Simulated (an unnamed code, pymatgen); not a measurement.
# Powder pattern of NaHI₂

```
sample
1.0
    7.5924528200     0.0000000000     0.0000000000
    0.0000000000     8.5500842800     0.0000000000
   -1.3396234400     0.0000000000     4.3017816500
I Na H
4 2 2
Direct
0.76931000 0.07202000 0.09063000
0.23069000 0.07202000 0.90937000
0.26931000 0.57202000 0.09063000
0.73069000 0.57202000 0.90937000
0.50000000 0.26200000 0.50000000
0.00000000 0.76200000 0.50000000
0.50000000 0.59486000 0.00000000
0.00000000 0.09486000 0.00000000
```

The structure is made up (other elements in a known structure type) and was relaxed with DFT (PBE) in that symmetry; it need not be stable.

Predict the lines for Cu Kα1 X-rays, λ = 1.54056 Å, 2° to 40° (lines of intensity 0.1 or more), with isotropic B of 0.98 Å² (I), 1.26 Å² (Na) and 2.5 Å² (H).

| 2θ (°) | d (Å) | I | hkl |
| --- | --- | --- | --- |
| 16.016 | 5.5293 | 7.1 | 110 |
| 20.630 | 4.3018 | 65.1 | 001 |
| 20.761 | 4.2750 | 100.0 | 020 |
| 23.119 | 3.8439 | 27.9 | 1 1 -1 |
| 24.540 | 3.6245 | 55.8 | 200 |
| 27.025 | 3.2966 | 62.5 | 2 0 -1 |
| 29.022 | 3.0741 | 45.0 | 111 |
| 29.431 | 3.0323 | 78.3 | 021 |
| 32.356 | 2.7646 | 76.3 | 220 |
| 33.765 | 2.6524 | 3.0 | 130 |
| 34.323 | 2.6106 | 45.6 | 2 2 -1 |
| 36.842 | 2.4376 | 14.8 | 201 |
| 37.831 | 2.3762 | 12.1 | 1 3 -1 |
| 38.345 | 2.3455 | 2.9 | 3 1 -1 |
| 38.691 | 2.3253 | 6.6 | 310 |

The strongest lines are 020 at 20.76°, 021 at 29.43° and 220 at 32.36°. These are simulated lines (pymatgen; kinematic powder X-ray diffraction, neutral independent atoms without anomalous dispersion, Lorentz-polarisation factor of an unpolarised beam without monochromator).

Intensity goes as |F|² × multiplicity × Lorentz-polarisation factor, with F = Σ f exp(−B s²) × Σ exp 2πi(hx + ky + lz) over the elements, s = sin θ/λ (f in electrons):

| hkl | s (Å⁻¹) | I: f·T × phase sum | Na: f·T × phase sum | H: f·T × phase sum | abs F | m | LP | I |
| --- | --- | --- | --- | --- | --- | --- | --- | --- |
| 020 | 0.117 | 47.36 × (2.47+3.15i) | 9.34 × (-1.98-0.30i) | 0.73 × (0.74+1.86i) | 177.7 | 2 | 58.7 | 100.0 |
| 1 1 -1 | 0.130 | 46.31 × (-1.56-0.76i) | 9.12 × (-0.15+1.99i) | 0.68 × (1.66+1.12i) | 74.2 | 4 | 46.9 | 27.9 |
| 201 | 0.205 | 40.34 × (-2.75) | 7.82 × (-2.00) | 0.42 × (2.00) | 125.8 | 2 | 17.3 | 14.8 |

For 020, |F| is 85 % of what all atoms in phase would give; for 1 1 -1 it is 36 %.

Give the powder pattern for neutrons of λ = 1.594 Å, 2θ from 0° to 45° (lines of intensity 0.5 or more; no thermal factor).

| 2θ (°) | d (Å) | I | hkl |
| --- | --- | --- | --- |
| 16.575 | 5.5293 | 41.6 | 110 |
| 21.354 | 4.3018 | 1.0 | 001 |
| 21.489 | 4.2750 | 8.8 | 020 |
| 23.933 | 3.8439 | 38.9 | 1 1 -1 |
| 25.405 | 3.6245 | 33.1 | 200 |
| 27.982 | 3.2966 | 77.3 | 2 0 -1 |
| 30.052 | 3.0741 | 12.1 | 111 |
| 30.477 | 3.0323 | 33.1 | 021 |
| 33.511 | 2.7646 | 100.0 | 220 |
| 35.552 | 2.6106 | 43.3 | 2 2 -1 |
| 38.169 | 2.4376 | 30.8 | 201 |
| 39.195 | 2.3762 | 37.4 | 1 3 -1 |
| 39.730 | 2.3455 | 2.2 | 3 1 -1 |
| 40.089 | 2.3253 | 24.4 | 310 |
| 42.921 | 2.1784 | 49.5 | 1 1 -2 |
| 43.403 | 2.1554 | 2.2 | 131 |
| 43.482 | 2.1517 | 5.1 | 2 0 -2 |
| 43.498 | 2.1509 | 2.1 | 002 |
| 43.784 | 2.1375 | 10.2 | 040 |
| 44.219 | 2.1176 | 17.7 | 221 |

The strongest lines are 220 at 33.51°, 2 0 -1 at 27.98° and 1 1 -2 at 42.92°. These are simulated lines (pymatgen; kinematic powder neutron diffraction, constant wavelength, bound coherent scattering lengths of natural elements, Lorentz factor 1/(sin² θ cos θ), nuclear scattering alone).

Scattering powers: I Z = 53, b = 5.28 fm, Na Z = 11, b = 3.63 fm and H Z = 1, b = -3.739 fm. H scatters neutrons with a negative length.

Natural hydrogen adds a large incoherent background, which is why such samples are usually deuterated.

What the underlying runs cost (NaHI2), all on 4 threads of Arm Neoverse N1, shared host:

| program | run | level | atoms | k-mesh | cutoff | wall time |
| --- | --- | --- | --- | --- | --- | --- |
| pymatgen | X-ray powder pattern | – | – | – | – | 2.4 s |
| pymatgen | neutron powder pattern | – | – | – | – | 2.5 s |
| unnamed code | cell relaxation | PBE | 4 | 5×5×6 | 420 eV | 89 s |

[Logs are printed without paths, hosts, clocks, repeated set-up lines and the standing remarks that a program may print on its own settings, such as how far it seeks lower states.]

[A formula made up here can match a known compound.]
